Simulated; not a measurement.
# LuPdO2 in the infinite layer structure: trends of the computed U, part 2 of 3

Linear response gives U from how a shell's filling answers a small shift of its potential. The runs below do this for LuPdO2 in the infinite layer structure.

functionals named at each step; plane waves, U on orthogonalised atomic orbitals unless named otherwise, collinear spin, no spin–orbit coupling.

So far, computed U (eV): step 3 (PBE, q-mesh 2×2×2, isotropic strain to volume × 1.04) 5.79; step 4 (PBE, q-mesh 2×2×2, isotropic strain to volume × 1.08) 5.72; step 5 (PBE, q-mesh 2×2×2, from U = 3 eV) 6.16; step 6 (PBE, q-mesh 2×2×2, 0.25 electrons a magnetic atom) 5.92; step 7 (PBE, q-mesh 2×2×2, from U = 1.5 eV) 6.01.

## (8) PBE, q-mesh 2×2×2, isotropic strain to volume × 0.96

Level of this step: PBE with U on Pd d by linear response, ortho-atomic projectors.

A change of volume alters both the overlap and the screening, so U need not stay put.

The cell differs from that of the last finished run.

Input file input.yaml:

```yaml
crystal:
  lattice:
    - [3.9606996613, 0.0, 0.0]
    - [0.0, 3.9606996613, 0.0]
    - [0.0, 0.0, 2.8890141651]
  atoms:
    - { symbol: Lu, position: [0.5, 0.5, 0.5] }
    - { symbol: Pd, position: [0.0, 0.0, 0.0] }
    - { symbol: O, position: [0.5, 0.0, 0.0] }
    - { symbol: O, position: [0.0, 0.5, 0.0] }
kpoints:
  mp_grid: { grid: [6, 6, 6] }
hamiltonian:
  xc: pbe
  hubbard:
    sites: [{ species: Pd, l: d, u_eff: linear-response }]
    projectors: ortho-atomic
    lr: { qmesh: [2, 2, 2] }
scf:
  occupations: { method: fermi_dirac, width: 0.05 }
output:
  eigenvalues: true
magnetization:
  spin_polarized: false
```

Started as:

```bash
$ dft run input.yaml --threads 4 --pin off --max-ram 8192MiB --backend cpu --events-out ev --progress --plain --runs-dir out
```

Numbers of over 12 decimals in the logs are rounded to 6 here.

Output:

```text
[...]
LR-U cycle 1: input U_eff = [0.000] eV
Crystal: 4 atoms, lattice volume = 45.320 Å³
Basis set: ecut = 420 eV, 905 PW (Γ)
Bands: 33, of which v1, the nominal top of the filled ones, is band 28 counted from 1 (27 counted from 0)
Symmetry: 16 space group operations
[...]
k-points: 40 of 216
[...]
k-point 0: bands = [... 24 lower, 15.3303, 15.5839, 16.0792, 17.6230, 18.1355, 20.7003, 22.9861, 23.1781, ... 1 higher]
  k-point 1: bands = [... 24 lower, 15.1857, 15.2268, 15.2268, 17.6733, 19.6175, 21.4476, 23.1439, 23.9611, ... 1 higher]
  k-point 2: bands = [... 24 lower, 15.0797, 15.0797, 15.9193, 17.7373, 22.5354, 23.0574, 23.6162, 25.3710, ... 1 higher]
  k-point 39: bands = [... 24 lower, 16.8935, 17.3859, 18.4160, 18.9512, 21.7129, 21.7129, 23.0365, 23.3667, ... 1 higher]
Occupation matrices written to <dir>
[key lines of the parts left out:]
SCF converged after 13 iterations
Free energy (F): -22839.160722 eV
Fermi energy:    19.699513 eV
```

It took 27 s on 4 threads of Arm Neoverse V2, shared host; peak memory 0.45 GiB; 1.8 min of CPU time.

The response of each shell:

| site | electrons | χ₀ (1/eV) | χ (1/eV) | U (eV) |
| --- | --- | --- | --- | --- |
| Pd2 | 8.941 | -0.3780 | -0.1163 | 5.91 |

For Pd2 the on-site elements alone give 1/χ₀ − 1/χ = 5.95 eV, the inverses of the full matrices 5.78 eV, and the program reports 5.91 eV, after an interpolation towards a dense mesh that it makes on unshifted meshes and on single cells of several shells. The state, moments and gap printed next belong to the closing SCF at this U.

Read from the output:

```
magnetization : 0 μB
final state   : non-magnetic
```

U on Pd is 5.91 eV here against 5.72 eV (+3 %) in the run that differs in the volume alone (PBE, q-mesh 2×2×2, isotropic strain to volume × 1.08), at 0.85 times its CPU time.

Spin is switched off in this run, so a non-magnetic state is imposed, not found.

## (9) PBE, q-mesh 2×2×2

A mesh of wavevectors stands for a supercell in which the shifted site is farther from its images.

input.yaml, the sections that differ from step 8:

```yaml
crystal:
  lattice:
    - [4.014962564, 0.0, 0.0]
    - [0.0, 4.014962564, 0.0]
    - [0.0, 0.0, 2.92859462]
  atoms:
    - { symbol: Lu, position: [0.5, 0.5, 0.5] }
    - { symbol: Pd, position: [0.0, 0.0, 0.0] }
    - { symbol: O, position: [0.5, 0.0, 0.0] }
    - { symbol: O, position: [0.0, 0.5, 0.0] }
magnetization:
  spin_polarized: true
# kpoints, hamiltonian, scf, output: as in step 8
```

Output:

```text
[...]
LR-U cycle 1: input U_eff = [0.000] eV
Crystal: 4 atoms, lattice volume = 47.209 Å³
Basis set: ecut = 420 eV, 929 PW (Γ)
Bands: 33, of which v1, the nominal top of the filled ones, is band 28 counted from 1 (27 counted from 0)
Symmetry: 16 space group operations
[...]
k-points: 40 of 216
[...]
k-point 1 ↑: bands = [... 24 lower, 14.3884, 14.4167, 14.4167, 16.7365, 18.6445, 20.2718, 22.1046, 22.8457, ... 1 higher]
  k-point 2 ↑: bands = [... 24 lower, 14.2967, 14.2967, 15.0553, 16.7918, 21.4735, 22.0459, 22.3779, 24.1945, ... 1 higher]
  k-point 39 ↓: bands = [... 24 lower, 16.0081, 16.4384, 17.4296, 18.1508, 20.6999, 20.6999, 21.8550, 22.2816, ... 1 higher]
Occupation matrices written to <dir>
[key lines of the parts left out:]
SCF converged after 16 iterations
Magnetization: 0.0000 μB (27.5000 up, 27.5000 down)
Free energy (F): -22839.437297 eV
Fermi energy:    18.728424 eV
```

It took 53 s on 4 threads; peak memory 0.6 GiB.

Bare and screened response, and U:

| site | electrons | χ₀ (1/eV) | χ (1/eV) | U (eV) |
| --- | --- | --- | --- | --- |
| Pd2 | 8.953 | -0.3906 | -0.1181 | 5.85 |

For Pd2 the on-site elements alone give 1/χ₀ − 1/χ = 5.91 eV, the inverses of the full matrices 5.70 eV, and the program reports 5.85 eV, after an interpolation towards a dense mesh that it makes on unshifted meshes and on single cells of several shells. The state, moments and gap printed next belong to the closing SCF at this U.

Read from the output:

* magnetization: 0 μB
* final state: non-magnetic
* largest moment: 0 μB

U on Pd is 5.85 eV. No earlier run differs from this one in a single respect, so no shift is read off.

## (10) r²SCAN, q-mesh 2×2×2

U mends what the functional lacks, so it depends on the functional.

Edit input.yaml of step 9 so:

```diff
@@ -10,4 +10,2 @@
     - { symbol: O, position: [0.0, 0.5, 0.0] }
-magnetization:
-  spin_polarized: true
 kpoints:
@@ -15,3 +13,3 @@
 hamiltonian:
-  xc: pbe
+  xc: r2scan
   hubbard:
@@ -24 +22,3 @@
   eigenvalues: true
+magnetization:
+  spin_polarized: false
```

Output:

```text
[...]
LR-U cycle 1: input U_eff = [0.000] eV
Crystal: 4 atoms, lattice volume = 47.209 Å³
Basis set: ecut = 500 eV, 1195 PW (Γ), exchange–correlation on 120×120×96 points (64 copies of the dense FFT grid, shifted against one another)
Bands: 33, of which v1, the nominal top of the filled ones, is band 28 counted from 1 (27 counted from 0)
Symmetry: 16 space group operations
[...]
k-points: 40 of 216
[...]
k-point 0: bands = [... 24 lower, 14.1623, 14.3656, 14.8608, 16.6858, 17.3179, 19.8230, 22.0937, 22.2151, ... 1 higher]
  k-point 1: bands = [... 24 lower, 14.0103, 14.0964, 14.0964, 16.7241, 18.7378, 20.5649, 22.2001, 23.0249, ... 1 higher]
  k-point 2: bands = [... 24 lower, 13.9915, 13.9915, 14.8284, 16.7793, 21.6619, 22.1575, 22.6443, 24.4115, ... 1 higher]
  k-point 39: bands = [... 24 lower, 15.7182, 16.1779, 17.2551, 18.3117, 20.8931, 20.8931, 21.9751, 22.6205, ... 1 higher]
Occupation matrices written to <dir>
[key lines of the parts left out:]
SCF converged after 12 iterations
Free energy (F): -22866.732073 eV
Fermi energy:    18.776419 eV
```

The job ended after 61 s (4 threads; peak memory 0.79 GiB; 3.9 min of CPU time).

The response of each shell:

| site | electrons | χ₀ (1/eV) | χ (1/eV) | U (eV) |
| --- | --- | --- | --- | --- |
| Pd2 | 8.965 | -0.3720 | -0.1182 | 5.71 |

For Pd2 the on-site elements alone give 1/χ₀ − 1/χ = 5.77 eV, the inverses of the full matrices 5.55 eV, and the program reports 5.71 eV, after an interpolation towards a dense mesh that it makes on unshifted meshes and on single cells of several shells. The state, moments and gap printed next belong to the closing SCF at this U.

Numbers from this step:

```yaml
magnetization: 0 μB
final_state: non-magnetic
```

U on Pd is 5.71 eV. No earlier run differs from this one in a single respect, so no shift is read off.

Spin is switched off in this run, so a non-magnetic state is imposed, not found.

## (11) PBE, q-mesh 2×2×2, from U = 6 eV

The response is now measured on a state that already has a U. Where the value that comes out equals the one put in, U is self-consistent.

Edit input.yaml of step 10 so:

```diff
@@ -13,5 +13,5 @@
 hamiltonian:
-  xc: r2scan
+  xc: pbe
   hubbard:
-    sites: [{ species: Pd, l: d, u_eff: linear-response }]
+    sites: [{ species: Pd, l: d, u_eff: linear-response, starting_u: 6.0 }]
     projectors: ortho-atomic
```

Output:

```text
[...]
LR-U cycle 1: input U_eff = [6.000] eV
Crystal: 4 atoms, lattice volume = 47.209 Å³
Basis set: ecut = 420 eV, 929 PW (Γ)
Bands: 33, of which v1, the nominal top of the filled ones, is band 28 counted from 1 (27 counted from 0)
Symmetry: 16 space group operations
[...]
k-points: 40 of 216
[...]
k-point 0: bands = [... 24 lower, 14.4955, 14.7566, 15.2433, 16.6588, 17.2226, 19.5036, 21.9028, 22.1028, ... 1 higher]
  k-point 1: bands = [... 24 lower, 14.3799, 14.4047, 14.4047, 16.6999, 18.6287, 20.2622, 22.0836, 22.8318, ... 1 higher]
  k-point 2: bands = [... 24 lower, 14.2902, 14.2902, 14.8706, 16.7557, 21.4711, 22.0309, 22.3666, 24.1806, ... 1 higher]
  k-point 39: bands = [... 24 lower, 15.9167, 16.3286, 17.2887, 18.1546, 20.6873, 20.6873, 21.8378, 22.2722, ... 1 higher]
Occupation matrices written to <dir>
[key lines of the parts left out:]
SCF converged after 12 iterations
Free energy (F): -22839.240748 eV
Fermi energy:    18.710680 eV
```

It took 28 s on 4 threads; peak memory 0.45 GiB; 1.8 min of CPU time.

The response of each shell:

| site | electrons | χ₀ (1/eV) | χ (1/eV) | U (eV) |
| --- | --- | --- | --- | --- |
| Pd2 | 9.098 | -0.3125 | -0.1029 | 6.45 |

For Pd2 the on-site elements alone give 1/χ₀ − 1/χ = 6.52 eV, the inverses of the full matrices 6.24 eV, and the program reports 6.45 eV, after an interpolation towards a dense mesh that it makes on unshifted meshes and on single cells of several shells. The state, moments and gap printed next belong to the closing SCF at this U.

This step gave:

```yaml
magnetization: 0 μB
final_state: non-magnetic
```

U on Pd is 6.45 eV here against 6.01 eV (+7 %) in the run that differs in the starting U alone (PBE, q-mesh 2×2×2, from U = 1.5 eV), at 1.0 times its CPU time.

Spin is switched off in this run, so a non-magnetic state is imposed, not found.

## (12) PBE, q-mesh 2×2×2, from U = 4.5 eV

The response is now measured on a state that already has a U. Where the value that comes out equals the one put in, U is self-consistent.

Edit input.yaml of step 11 so:

```diff
@@ -15,3 +15,3 @@
   hubbard:
-    sites: [{ species: Pd, l: d, u_eff: linear-response, starting_u: 6.0 }]
+    sites: [{ species: Pd, l: d, u_eff: linear-response, starting_u: 4.5 }]
     projectors: ortho-atomic
```

Output:

```text
[...]
LR-U cycle 1: input U_eff = [4.500] eV
Crystal: 4 atoms, lattice volume = 47.209 Å³
Basis set: ecut = 420 eV, 929 PW (Γ)
Bands: 33, of which v1, the nominal top of the filled ones, is band 28 counted from 1 (27 counted from 0)
Symmetry: 16 space group operations
[...]
k-points: 40 of 216
[...]
k-point 0: bands = [... 24 lower, 14.4969, 14.7583, 15.2451, 16.6680, 17.2265, 19.5079, 21.9061, 22.1084, ... 1 higher]
  k-point 1: bands = [... 24 lower, 14.3819, 14.4073, 14.4073, 16.7089, 18.6325, 20.2645, 22.0885, 22.8351, ... 1 higher]
  k-point 2: bands = [... 24 lower, 14.2917, 14.2917, 14.9148, 16.7646, 21.4717, 22.0344, 22.3693, 24.1839, ... 1 higher]
  k-point 39: bands = [... 24 lower, 15.9382, 16.3545, 17.3223, 18.1536, 20.6903, 20.6903, 21.8421, 22.2744, ... 1 higher]
Occupation matrices written to <dir>
[key lines of the parts left out:]
SCF converged after 13 iterations
Free energy (F): -22839.287413 eV
Fermi energy:    18.714996 eV
```

It took 29 s on 4 threads; peak memory 0.43 GiB; 1.8 min of CPU time.

Bare and screened response, and U:

| site | electrons | χ₀ (1/eV) | χ (1/eV) | U (eV) |
| --- | --- | --- | --- | --- |
| Pd2 | 9.066 | -0.3285 | -0.1062 | 6.31 |

For Pd2 the on-site elements alone give 1/χ₀ − 1/χ = 6.37 eV, the inverses of the full matrices 6.11 eV, and the program reports 6.31 eV, after an interpolation towards a dense mesh that it makes on unshifted meshes and on single cells of several shells. The state, moments and gap printed next belong to the closing SCF at this U.

Read from the output:

* magnetization: 0 μB
* final state: non-magnetic

U on Pd is 6.31 eV here against 6.45 eV (-2 %) in the run that differs in the starting U alone (PBE, q-mesh 2×2×2, from U = 6 eV), at 1.0 times its CPU time.

Spin is switched off in this run, so a non-magnetic state is imposed, not found.

## (13) LDA, q-mesh 2×2×2

U mends what the functional lacks, so it depends on the functional.

Edit input.yaml of step 12 so:

```diff
@@ -13,5 +13,5 @@
 hamiltonian:
-  xc: pbe
+  xc: lda
   hubbard:
-    sites: [{ species: Pd, l: d, u_eff: linear-response, starting_u: 4.5 }]
+    sites: [{ species: Pd, l: d, u_eff: linear-response }]
     projectors: ortho-atomic
```

Output:

```text
[...]
LR-U cycle 1: input U_eff = [0.000] eV
Crystal: 4 atoms, lattice volume = 47.209 Å³
Basis set: ecut = 420 eV, 929 PW (Γ)
Bands: 33, of which v1, the nominal top of the filled ones, is band 28 counted from 1 (27 counted from 0)
Symmetry: 16 space group operations
[...]
k-points: 40 of 216
[...]
k-point 0: bands = [... 24 lower, 14.0783, 14.3726, 14.8672, 16.2312, 16.7632, 19.0609, 21.4134, 21.6254, ... 1 higher]
  k-point 1: bands = [... 24 lower, 13.9824, 13.9824, 13.9836, 16.2774, 18.1756, 19.8118, 21.5975, 22.3534, ... 1 higher]
  k-point 2: bands = [... 24 lower, 13.8466, 13.8466, 14.6434, 16.3359, 20.9965, 21.5253, 21.9311, 23.7108, ... 1 higher]
  k-point 39: bands = [... 24 lower, 15.6151, 16.0481, 17.0119, 17.6081, 20.2129, 20.2129, 21.3930, 21.6584, ... 1 higher]
Occupation matrices written to <dir>
[key lines of the parts left out:]
SCF converged after 13 iterations
Free energy (F): -22447.977414 eV
Fermi energy:    18.261737 eV
```

Run time: 30 s. Hardware: 4 threads; peak memory 0.45 GiB.

Site by site:

| site | electrons | χ₀ (1/eV) | χ (1/eV) | U (eV) |
| --- | --- | --- | --- | --- |
| Pd2 | 8.945 | -0.3944 | -0.1172 | 5.94 |

For Pd2 the on-site elements alone give 1/χ₀ − 1/χ = 6.00 eV, the inverses of the full matrices 5.80 eV, and the program reports 5.94 eV, after an interpolation towards a dense mesh that it makes on unshifted meshes and on single cells of several shells. The state, moments and gap printed next belong to the closing SCF at this U.

Numbers from this step:

```
magnetization : 0 μB
final state   : non-magnetic
```

U on Pd is 5.94 eV here against 5.71 eV (+4 %) in the run that differs in the functional alone (r²SCAN, q-mesh 2×2×2), at 0.48 times its CPU time. The cutoffs differ too.

Spin is switched off in this run, so a non-magnetic state is imposed, not found.

## (14) PBEsol, q-mesh 2×2×2

U mends what the functional lacks, so it depends on the functional.

Edit input.yaml of step 13 so:

```diff
@@ -13,3 +13,3 @@
 hamiltonian:
-  xc: lda
+  xc: pbesol
   hubbard:
```

Output:

```text
[...]
LR-U cycle 1: input U_eff = [0.000] eV
Crystal: 4 atoms, lattice volume = 47.209 Å³
Basis set: ecut = 420 eV, 929 PW (Γ)
Bands: 33, of which v1, the nominal top of the filled ones, is band 28 counted from 1 (27 counted from 0)
Symmetry: 16 space group operations
[...]
k-points: 40 of 216
[...]
k-point 0: bands = [... 24 lower, 14.3251, 14.6035, 15.0989, 16.4753, 17.0160, 19.2712, 21.6977, 21.9317, ... 1 higher]
  k-point 1: bands = [... 24 lower, 14.2215, 14.2331, 14.2331, 16.5181, 18.4267, 20.0290, 21.9067, 22.6447, ... 1 higher]
  k-point 2: bands = [... 24 lower, 14.1017, 14.1017, 14.8811, 16.5748, 21.2499, 21.8406, 22.1519, 24.0123, ... 1 higher]
  k-point 39: bands = [... 24 lower, 15.8494, 16.2812, 17.2605, 17.8746, 20.4747, 20.4747, 21.6681, 22.0017, ... 1 higher]
Occupation matrices written to <dir>
[key lines of the parts left out:]
SCF converged after 13 iterations
Free energy (F): -22639.445549 eV
Fermi energy:    18.514602 eV
```

It took 30 s on 4 threads; peak memory 0.44 GiB.

Bare and screened response, and U:

| site | electrons | χ₀ (1/eV) | χ (1/eV) | U (eV) |
| --- | --- | --- | --- | --- |
| Pd2 | 8.948 | -0.3914 | -0.1176 | 5.90 |

For Pd2 the on-site elements alone give 1/χ₀ − 1/χ = 5.95 eV, the inverses of the full matrices 5.75 eV, and the program reports 5.90 eV, after an interpolation towards a dense mesh that it makes on unshifted meshes and on single cells of several shells. The state, moments and gap printed next belong to the closing SCF at this U.

This step gave:

| Property | Result |
| --- | --- |
| magnetization | 0 μB |
| final state | non-magnetic |

U on Pd is 5.90 eV here against 5.94 eV (-0.8 %) in the run that differs in the functional alone (LDA, q-mesh 2×2×2), at 1.0 times its CPU time.

Spin is switched off in this run, so a non-magnetic state is imposed, not found.

## (15) PBE, q-mesh 2×2×2, isotropic strain to volume × 0.92

A change of volume alters both the overlap and the screening, so U need not stay put.

The cell differs from that of the last finished run.

Edit input.yaml of step 14 so:

```diff
@@ -2,5 +2,5 @@
   lattice:
-    - [4.014962564, 0.0, 0.0]
-    - [0.0, 4.014962564, 0.0]
-    - [0.0, 0.0, 2.92859462]
+    - [3.9049077274, 0.0, 0.0]
+    - [0.0, 3.9049077274, 0.0]
+    - [0.0, 0.0, 2.8483184039]
   atoms:
@@ -13,3 +13,3 @@
 hamiltonian:
-  xc: pbesol
+  xc: pbe
   hubbard:
```

Output:

```text
[...]
LR-U cycle 1: input U_eff = [0.000] eV
Crystal: 4 atoms, lattice volume = 43.432 Å³
Basis set: ecut = 420 eV, 849 PW (Γ)
Bands: 33, of which v1, the nominal top of the filled ones, is band 28 counted from 1 (27 counted from 0)
Symmetry: 16 space group operations
[...]
k-points: 40 of 216
[...]
k-point 0: bands = [... 24 lower, 16.2445, 16.4861, 16.9873, 18.6235, 19.0935, 21.9924, 24.1482, 24.3132, ... 1 higher]
  k-point 1: bands = [... 24 lower, 16.0703, 16.1160, 16.1160, 18.6866, 20.6599, 22.7376, 24.2654, 25.1712, ... 1 higher]
  k-point 2: bands = [... 24 lower, 15.9316, 15.9316, 16.8395, 18.7614, 23.6820, 24.1473, 24.9641, 26.6425, ... 1 higher]
  k-point 39: bands = [... 24 lower, 17.8457, 18.4007, 19.4740, 19.8197, 22.8065, 22.8065, 24.3150, 24.5390, ... 1 higher]
Occupation matrices written to <dir>
[key lines of the parts left out:]
SCF converged after 12 iterations
Free energy (F): -22838.741167 eV
Fermi energy:    20.728185 eV
```

Elapsed: 28 s, on 4 threads; peak memory 0.41 GiB.

Site by site:

| site | electrons | χ₀ (1/eV) | χ (1/eV) | U (eV) |
| --- | --- | --- | --- | --- |
| Pd2 | 8.927 | -0.3632 | -0.1139 | 6.00 |

For Pd2 the on-site elements alone give 1/χ₀ − 1/χ = 6.02 eV, the inverses of the full matrices 5.91 eV, and the program reports 6.00 eV, after an interpolation towards a dense mesh that it makes on unshifted meshes and on single cells of several shells. The state, moments and gap printed next belong to the closing SCF at this U.

Read from the output:

```yaml
magnetization: 0 μB
final_state: non-magnetic
```

U on Pd is 6.00 eV here against 5.91 eV (+2 %) in the run that differs in the volume alone (PBE, q-mesh 2×2×2, isotropic strain to volume × 0.96), at 1.0 times its CPU time.

Spin is switched off in this run, so a non-magnetic state is imposed, not found.

(Continued in part 3 of 3.)

[Logs and program files are shortened in this print: banners, set-up blocks, solver, clock and traceback lines can be left out without a mark of their own.]

[Logs are printed without paths, hosts, clocks, repeated set-up lines and the standing remarks that a program may print on its own settings, such as how far it seeks lower states.]

[Hosts, paths, dates, database ids (printed as entryN), source tags and the programs' standing remarks are cut or masked in the printed files.]

[Where a cell is said to come from a database of computed structures, the database is the Materials Project.]
